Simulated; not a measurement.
# Scatterers in a linear Cu chain

Which defect blocks the current most, and in which spin?

Calculated with an electronic-structure code; DFT LDA, plane waves, PAW; relaxation of a chain's period, in the first sound run; inputs show where later runs differ.

Most raw output is cut from this account.

### Step 1. Set-up

The cell holds 1 atom: 1 Cu. Its edges and angles: a = 7.500 Å, b = 7.500 Å, c = 2.455 Å, α = 90.0°, β = 90.0°, γ = 90.0°. Vacuum lies along a and b. The structure's axis is c.

### Step 2. Relaxation of atoms and period

Band widths follow the bond lengths, so the chain is relaxed first. The atoms and the third cell vector are free; the box across stays fixed as vacuum. Moments are seeded so that a magnetic state can form if it lies lower. A Fermi-Dirac smearing is set since the result may be a metal. The pressure printed is a third of the stress's trace over the whole box, vacuum included; only the stress along the axis is relaxed.

Contents of input.yaml:

```yaml
crystal:
  lattice:
    - [7.5, 0.0, 0.0]
    - [0.0, 7.5, 0.0]
    - [0.0, 0.0, 2.4552]
  atoms:
    - { symbol: Cu, position: [0.5, 0.5, 0.0], spin: 0.5 }
magnetization:
  spin_polarized: true
kpoints:
  mp_grid: { grid: [1, 1, 33] }
scf:
  occupations: { method: fermi_dirac, width: 0.05 }
hamiltonian:
  xc: lda
relax:
  cell: { fix: [a, b, alpha, beta, gamma] }
  max_steps: 60
```

The run is started by

```
dft run input.yaml --threads 4 --pin off --max-ram 8192MiB --backend cpu --events-out ev --progress --plain --runs-dir out
```

It took 5.2 s on 4 threads of Intel Xeon 6975P-C (Granite Rapids), shared host; peak memory 0.39 GiB; 16 s of CPU time.

Relaxation path:

| step | energy less that of the first step (eV) | largest force component (eV/Å) | pressure (GPa) | volume (Å³) |
| --- | --- | --- | --- | --- |
| 1 | 0.0000 | 0.0000 | -1.04 | 138.10 |
| 2 | -0.0811 | 0.0000 | -0.81 | 133.15 |
| 3 | -0.1452 | 0.0000 | -0.27 | 126.42 |
| 4 | -0.1482 | 0.0000 | 0.04 | 123.85 |
| 5 | -0.1489 | 0.0000 | -0.06 | 124.58 |
| 6* | -0.1481 | 0.0000 | -0.06 | 124.58 |

Relaxation steps marked * repeat the geometry before them on a plane-wave basis chosen anew for their cell, so energy and pressure can jump there.

| cell as run | before | after | change |
| --- | --- | --- | --- |
| c (Å) | 2.455 | 2.215 | -9.8 % |

The relaxed structure:

```
Cu
1.0
     7.50000    0.00000    0.00000
     0.00000    7.50000    0.00000
     0.00000    0.00000    2.21481
Cu
1
Direct
  0.50000 0.50000 0.00000
```

Numbers from this step:

```
energy at zero smearing    : -6553.1126 eV
cell length along the wire : 2.215 Å
```

The cell's length comes to 2.215 Å with no moment.

### Step 3. Bands of the perfect wire

This step: DFT LDA, plane waves, PAW; channels and complex bands of a perfect chain.

At the relaxed period the Bloch states of the perfect chain are found at each energy: those that move forward count the open channels, and those that decay describe how a disturbance dies away inside the wire itself. An energy step of 0.035 eV is under the 0.039 eV that the program asks for its thermal average at 300 K.

Contents of input.yaml:

```yaml
crystal:
  lattice:
    - [7.5, 0.0, 0.0]
    - [0.0, 7.5, 0.0]
    - [0.0, 0.0, 2.214808391]
  atoms:
    - { symbol: Cu, position: [0.5, 0.5, 0.0] }
kpoints:
  mp_grid: { grid: [1, 1, 37] }
scf:
  occupations: { method: fermi_dirac, width: 0.05 }
hamiltonian:
  xc: lda
output:
  transmission:
    e_range: [-2, 2]
    de: 0.035
    kmesh: [1, 1]
    reduced_basis: true
    leads: [[0, 0]]
```

It took 4 s on 4 threads; peak memory 0.45 GiB.

Numbers from this step:

```yaml
energy_at_zero_smearing: -6553.1127 eV
channels_at_the_energy_nearest_the_fermi_level_one_spin: 1
conductance_of_the_lead_as_this_run_defines_it: 1.132 G₀
band_gap: 0 eV
```

The open channels of the lead, one spin by energy, zero at the Fermi level:

| energy (eV) | open channels of the lead, one spin |
| --- | --- |
| -2.000 | 3 |
| -1.895 | 3 |
| -1.790 | 3 |
| -1.685 | 3 |
| -1.615 | 3 |
| -1.510 | 3 |
| -1.405 | 3 |
| -1.300 | 3 |
| -1.195 | 4 |
| -1.090 | 4 |
| -0.985 | 6 |
| -0.915 | 6 |
| -0.810 | 6 |
| -0.705 | 6 |
| -0.600 | 6 |
| -0.495 | 4 |
| -0.390 | 4 |
| -0.285 | 4 |
| -0.215 | 4 |
| -0.110 | 3 |
| -0.005 | 1 |
| 0.100 | 1 |
| 0.205 | 1 |
| 0.310 | 1 |
| 0.415 | 1 |
| 0.485 | 1 |
| 0.590 | 1 |
| 0.695 | 1 |
| 0.800 | 1 |
| 0.905 | 1 |
| 1.010 | 1 |
| 1.115 | 1 |
| 1.185 | 1 |
| 1.290 | 1 |
| 1.395 | 1 |
| 1.500 | 1 |
| 1.605 | 1 |
| 1.710 | 1 |
| 1.815 | 1 |
| 1.885 | 1 |

The slowest values at each energy, most degenerate partners merged, listed up to 1.5 1/Å. Table of Im kz of the slowest decaying states by energy, zero at the Fermi level:

| energy (eV) | decay 1 (Å⁻¹) | decay 2 (Å⁻¹) | decay 3 (Å⁻¹) | decay 4 (Å⁻¹) |
| --- | --- | --- | --- | --- |
| -2.000 | 0.610 | 1.06 | 1.07 | 1.37 |
| -1.790 | 0.523 | 0.978 | 0.985 | 1.35 |
| -1.615 | 0.434 | 0.891 | 0.898 | 1.33 |
| -1.405 | 0.289 | 0.757 | 0.762 | 1.32 |
| -1.195 | 0.555 | 0.560 | 1.30 | 1.32 |
| -0.985 | 1.28 | 1.29 | 1.44 | - |
| -0.810 | 1.27 | 1.27 | 1.42 | - |
| -0.600 | 1.25 | 1.25 | 1.40 | - |
| -0.390 | 0.507 | 0.507 | 1.23 | 1.23 |
| -0.215 | 0.704 | 0.704 | 1.21 | 1.22 |
| -0.005 | 0.125 | 0.226 | 0.859 | 0.859 |
| 0.205 | 0.245 | 0.367 | 0.973 | 0.974 |
| 0.415 | 0.309 | 0.464 | 1.06 | 1.06 |
| 0.590 | 0.345 | 0.529 | 1.11 | 1.13 |
| 0.800 | 0.374 | 0.594 | 1.08 | 1.15 |
| 1.010 | 0.391 | 0.650 | 1.06 | 1.13 |
| 1.185 | 0.399 | 0.691 | 1.03 | 1.12 |
| 1.395 | 0.401 | 0.735 | 1.00 | 1.11 |
| 1.605 | 0.396 | 0.775 | 0.974 | 1.10 |
| 1.815 | 0.383 | 0.811 | 0.943 | 1.09 |

By hand: the program gives 1.5593 × 10^14 S/m² over the cell's cross-section of 56.25 Å² = 5.625 × 10^-19 m², so one cell conducts 8.771 × 10^-5 S. Divided by G0 = 2e²/h = 7.748 × 10^-5 S this is 1.13 G0, a resistance of 11.4 kΩ.

At the computed energy nearest the Fermi level there are 1 channel a spin, and the thermal average gives 1.13 G₀.

### Step 4. Relaxing the junction, 13 atoms, spin none

This step: DFT LDA, plane waves, PAW; relaxation of a junction in a chain, ends held.

System of this step: linear Cu chain, one Cu replaced by Te. The cell holds 13 atoms: 12 Cu and 1 Te. Its edges and angles: a = 7.500 Å, b = 7.500 Å, c = 28.901 Å, α = 90.0°, β = 90.0°, γ = 90.0°. Regions: held atoms, 7 atoms (7 Cu); free atoms, 6 atoms (5 Cu and 1 Te). Vacuum lies along a and b. The structure's axis is c.

6 atoms at the defect are free to relax, while 7 stay where the perfect chain has them, so that the ends still repeat as a lead.

Contents of input.yaml:

```yaml
crystal:
  lattice:
    - [7.5, 0.0, 0.0]
    - [0.0, 7.5, 0.0]
    - [0.0, 0.0, 28.9005090836]
  atoms:
    - { symbol: Cu, position: [0.5, 0.5, 0.0] }
    - { symbol: Cu, position: [0.5, 0.5, 0.076635619] }
    - { symbol: Cu, position: [0.5, 0.5, 0.153271237] }
    - { symbol: Cu, position: [0.5, 0.5, 0.229906856] }
    - { symbol: Cu, position: [0.5, 0.5, 0.306542474] }
    - { symbol: Cu, position: [0.5, 0.5, 0.383178093] }
    - { symbol: Te, position: [0.5, 0.5, 0.461682191] }
    - { symbol: Cu, position: [0.5, 0.5, 0.540186288] }
    - { symbol: Cu, position: [0.5, 0.5, 0.616821907] }
    - { symbol: Cu, position: [0.5, 0.5, 0.693457526] }
    - { symbol: Cu, position: [0.5, 0.5, 0.770093144] }
    - { symbol: Cu, position: [0.5, 0.5, 0.846728763] }
    - { symbol: Cu, position: [0.5, 0.5, 0.923364381] }
kpoints:
  mp_grid: { grid: [1, 1, 3] }
scf:
  occupations: { method: fermi_dirac, width: 0.05 }
hamiltonian:
  xc: lda
relax:
  constraints: [{ sites: [0, 1, 2, 3, 10, 11, 12] }]
  f_tol: 0.03
  max_steps: 40
```

It took 21 s on 4 threads; peak memory 2.1 GiB.

The steps of the relaxation:

| step | energy less that of the first step (eV) | largest force component (eV/Å) |
| --- | --- | --- |
| 1 | 0.0000 | 0.6376 |
| 2 | -0.0233 | 0.2148 |
| 3 | -0.0263 | 0.0153 |
| 4 | -0.0263 | 0.0152 |

The atoms that moved most (Å):

| atom | dx | dy | dz | length |
| --- | --- | --- | --- | --- |
| Cu8 | 0.000 | 0.000 | 0.053 | 0.053 |
| Cu9 | 0.000 | 0.000 | 0.033 | 0.033 |
| Cu6 | 0.000 | 0.000 | -0.032 | 0.032 |
| Cu10 | 0.000 | 0.000 | 0.021 | 0.021 |
| Cu5 | 0.000 | 0.000 | -0.012 | 0.012 |
| Te7 | 0.000 | 0.000 | 0.010 | 0.010 |

Numbers from this step:

```
energy at zero smearing : -85464.2082 eV
```

The largest force component on a free atom ends at 0.015 eV/Å, under the limit of 0.03. Te ends nearest to Cu at 2.31 Å and Cu at 2.31 Å.

### Step 5. Transmission between the leads, 13 atoms, spin none

This step: DFT LDA, plane waves, PAW; transmission of a junction in a chain.

The cell is now read as a scatterer between two semi-infinite leads, named by two sites one period apart. The scattering states in its self-consistent potential are matched to the leads' states at each energy. One point across is taken, as for a wire in vacuum.

Contents of input.yaml:

```yaml
crystal:
  lattice:
    - [7.5, 0.0, 0.0]
    - [0.0, 7.5, 0.0]
    - [0.0, 0.0, 28.9005090836]
  atoms:
    - { symbol: Cu, position: [0.5, 0.5, 2.0e-10] }
    - { symbol: Cu, position: [0.5, 0.5, 0.0766356187] }
    - { symbol: Cu, position: [0.5, 0.5, 0.1532712372] }
    - { symbol: Cu, position: [0.5, 0.5, 0.2299068557] }
    - { symbol: Cu, position: [0.5, 0.5, 0.3061245245] }
    - { symbol: Cu, position: [0.5, 0.5, 0.3820640071] }
    - { symbol: Te, position: [0.5, 0.5, 0.46203663] }
    - { symbol: Cu, position: [0.5, 0.5, 0.5420118509] }
    - { symbol: Cu, position: [0.5, 0.5, 0.6179503798] }
    - { symbol: Cu, position: [0.5, 0.5, 0.6941837277] }
    - { symbol: Cu, position: [0.5, 0.5, 0.7700931442] }
    - { symbol: Cu, position: [0.5, 0.5, 0.8467287627] }
    - { symbol: Cu, position: [0.5, 0.5, 0.9233643812] }
kpoints:
  mp_grid: { grid: [1, 1, 5] }
scf:
  occupations: { method: fermi_dirac, width: 0.05 }
hamiltonian:
  xc: lda
output:
  transmission:
    e_range: [-2, 2]
    de: 0.035
    kmesh: [1, 1]
    reduced_basis: true
    leads: [[12, 0]]
  dos: { projected: true, e_range: [-4, 3] }
  write_potential: true
  write_density: true
  volumetric_format: npy
  elf: true
```

The job ended after 40 s (4 threads; peak memory 3.1 GiB; 2.5 min of CPU time).

Numbers from this step:

```
energy at zero smearing                                      : -85464.2122 eV
transmission at the energy nearest the Fermi level, one spin : 0.6403
step of the lead's Hamiltonian                               : 17 meV
conductance of the junction                                  : 0.6585 G₀
```

Transmission, one spin against energy, zero at the Fermi level:

| energy (eV) | transmission, one spin |
| --- | --- |
| -2.00 | 1.47 |
| -1.93 | 1.88 |
| -1.90 | 1.81 |
| -1.79 | 1.53 |
| -1.69 | 1.33 |
| -1.58 | 1.25 |
| -1.48 | 1.14 |
| -1.37 | 0.304 |
| -1.23 | 1.31 |
| -1.12 | 1.13 |
| -1.02 | 1.15 |
| -0.92 | 1.09 |
| -0.81 | 0.957 |
| -0.70 | 0.871 |
| -0.60 | 0.896 |
| -0.49 | 0.987 |
| -0.39 | 1.07 |
| -0.28 | 1.10 |
| -0.25 | 1.11 |
| -0.18 | 1.09 |
| -0.07 | 0.861 |
| -0.01 | 0.640 |
| 0.07 | 0.618 |
| 0.17 | 0.583 |
| 0.28 | 0.549 |
| 0.38 | 0.520 |
| 0.48 | 0.494 |
| 0.59 | 0.474 |
| 0.69 | 0.458 |
| 0.80 | 0.446 |
| 0.91 | 0.436 |
| 1.01 | 0.430 |
| 1.11 | 0.425 |
| 1.22 | 0.421 |
| 1.36 | 0.417 |
| 1.47 | 0.414 |
| 1.57 | 0.411 |
| 1.68 | 0.406 |
| 1.78 | 0.401 |
| 1.89 | 0.394 |
| 1.99 | 0.386 |

Open channels of the lead, one spin against energy, zero at the Fermi level:

| energy (eV) | open channels of the lead, one spin |
| --- | --- |
| -2.000 | 3 |
| -1.895 | 3 |
| -1.790 | 3 |
| -1.685 | 3 |
| -1.615 | 3 |
| -1.510 | 3 |
| -1.405 | 3 |
| -1.300 | 3 |
| -1.195 | 4 |
| -1.090 | 4 |
| -0.985 | 5 |
| -0.915 | 6 |
| -0.810 | 6 |
| -0.705 | 6 |
| -0.600 | 6 |
| -0.495 | 4 |
| -0.390 | 4 |
| -0.285 | 4 |
| -0.215 | 4 |
| -0.110 | 3 |
| -0.005 | 1 |
| 0.100 | 1 |
| 0.205 | 1 |
| 0.310 | 1 |
| 0.415 | 1 |
| 0.485 | 1 |
| 0.590 | 1 |
| 0.695 | 1 |
| 0.800 | 1 |
| 0.905 | 1 |
| 1.010 | 1 |
| 1.115 | 1 |
| 1.185 | 1 |
| 1.290 | 1 |
| 1.395 | 1 |
| 1.500 | 1 |
| 1.605 | 1 |
| 1.710 | 1 |
| 1.815 | 1 |
| 1.885 | 1 |

Projected DOS an atom over height of the atomic layer and energy from the Fermi level. Layers: Cu Cu Cu Cu Cu Cu Te Cu Cu Cu Cu Cu Cu (hydrogen named only where alone); broadened by a Gaussian of 0.15 eV, since few k-points sample the long cell.

Ten even steps from '_' (0.0 states/eV) to '@' (11.2 states/eV), each cell a mean:
```
__________________________
__________________________
__________________________
__________________________
__________________________
____________--____________
::----......==......----::
====**--::__..__::--**====
##**%%++##______##++%%**##
##%%++##@@..__..@@##++%%##
======**++::__::++**======
::::::::::%%__%%--::::::::
::::..::..##__##..::..::::
::::::--..::__::..--::::::
..........--__--..........
________..==..==..________
__________::__::__________
__________________________
__________________________
__________________________
__________________________
__________________________
```
Columns: height of the atomic layer (Å) from 5.8e-9 to 26.7; rows upwards: energy from the Fermi level (eV) from -3.98 to 1.47.

Electrostatic potential energy in the ca plane at fractional y = 0.500, with atoms of Cu and Te within 0.2 Å of it. With pseudopotentials it is smooth inside the atoms' cores, unlike the true potential.

Ten even steps from '0' (-55 eV) to '9' (2 eV), each cell a mean:
```
99999999999999999999999999999999999999999999
99999999999999999999999999999999999999999999
99999999999999999999999999999999999999999999
99999999999999999999999999999999999999999999
99999999999999999999999999999999999999999999
99999999999999999999999999999999999999999999
99999999999999999999999988899999999999999999
66899866899866799866788766678976689986689986
11488411478411378411377689857731148841147841
00267100167200167200056699976610017610016720
00277200277300267300167699967620027720027730
34688633688643688743588667668863368863368864
88999988999988999988899876789998899998899998
99999999999999999999999999999999999999999999
99999999999999999999999999999999999999999999
99999999999999999999999999999999999999999999
99999999999999999999999999999999999999999999
99999999999999999999999999999999999999999999
99999999999999999999999999999999999999999999
99999999999999999999999999999999999999999999
```
Columns run along c (16.0 Å, from fractional 0.15 to 0.70 of the cell; values clipped at the 3rd and 97th percentile), rows up along a (7.5 Å). Atoms in or near the plane, at fractional coordinates: Cu at (0.15, 0.50), Cu at (0.23, 0.50), Cu at (0.31, 0.50), Cu at (0.38, 0.50), Te at (0.46, 0.50), Cu at (0.54, 0.50), Cu at (0.62, 0.50), Cu at (0.69, 0.50).

ELF in the ca plane at fractional y = 0.500, with atoms of Cu and Te within 0.2 Å of it. It is the smooth field of the valence electrons, not physical close to the nuclei.

Ten even steps from '0' (0.00) to '9' (0.82), each cell a mean:
```
00000000000000000000000000000000000000000000
00000000000000000000000000000000000000000000
00000000000000000000000011100000000000000000
11110000000111110000001233321000000111110000
12211111111222211111112466642111111122221111
22222222222222222211224688874221122222222222
22233222222222233222236788886322222322222222
22222222222222223222236765676322222322222222
44222244222244222244226531256324422224422224
99322399422389422389425400045249932239932239
76322377322267322267325510145237722237732236
22222222222223222223226643466322222222222222
22233222222222233222236777776322223322222222
22232222222222232222225788875322222322222222
22222211111222222111123577753211112222222111
11111111101111111100011345432100011111111011
00000000000011000000000122210000000001100000
00000000000000000000000000000000000000000000
00000000000000000000000000000000000000000000
00000000000000000000000000000000000000000000
```
Columns run along c (16.0 Å, from fractional 0.15 to 0.70 of the cell), rows up along a (7.5 Å). Atoms in or near the plane, at fractional coordinates: Cu at (0.15, 0.50), Cu at (0.23, 0.50), Cu at (0.31, 0.50), Cu at (0.38, 0.50), Te at (0.46, 0.50), Cu at (0.54, 0.50), Cu at (0.62, 0.50), Cu at (0.69, 0.50).

Valence density in the ca plane at fractional y = 0.500, with atoms of Cu and Te within 0.2 Å of it. It is the smooth field of the valence electrons, not physical close to the nuclei.

Ten steps, logarithmic in the rise over the least value, from '0' (0 e/Å³) to '9' (47 e/Å³), each cell a mean:
```
00000000000000000000000000000000000000000000
00000000000000000000000000000000000000000000
00000000000000000000000000000000000000000000
00000000000000000000000000000000000000000000
00000000000000000000000000000000000000000000
00000000000000000000000000000000000000000000
00000000000000000000000001100000000000000000
22100122100122100122100122211012210012210012
66311366411366411366411245521146631136631136
99521599621599621599721367631269952269952259
88511488511488521488621357631258841158851148
44211244210244210134211134321124421124421124
11000011000011000011000111110001100001100001
00000000000000000000000000000000000000000000
00000000000000000000000000000000000000000000
00000000000000000000000000000000000000000000
00000000000000000000000000000000000000000000
00000000000000000000000000000000000000000000
00000000000000000000000000000000000000000000
00000000000000000000000000000000000000000000
```
Columns run along c (16.0 Å, from fractional 0.15 to 0.70 of the cell), rows up along a (7.5 Å). Atoms in or near the plane, at fractional coordinates: Cu at (0.15, 0.50), Cu at (0.23, 0.50), Cu at (0.31, 0.50), Cu at (0.38, 0.50), Te at (0.46, 0.50), Cu at (0.54, 0.50), Cu at (0.62, 0.50), Cu at (0.69, 0.50).

By hand: the program gives 9.0704 × 10^13 S/m² over the cell's cross-section of 56.25 Å² = 5.625 × 10^-19 m², so one cell conducts 5.102 × 10^-5 S. Divided by G0 = 2e²/h = 7.748 × 10^-5 S this is 0.659 G0, a resistance of 19.6 kΩ.

The conductance is 0.658 G₀, with 1 channel a spin open in the lead. The lead's Hamiltonian steps by 17.0 meV, which the program lets pass, though it counts in the error estimate. The largest term of the program's error estimate is 8 %.

(Continued in part 2 of 3.)

[Logs are printed without paths, hosts, clocks, repeated set-up lines and the standing remarks that a program may print on its own settings, such as how far it seeks lower states.]

[Hosts, paths, dates, database ids (printed as entryN), source tags and the programs' standing remarks are cut or masked in the printed files.]
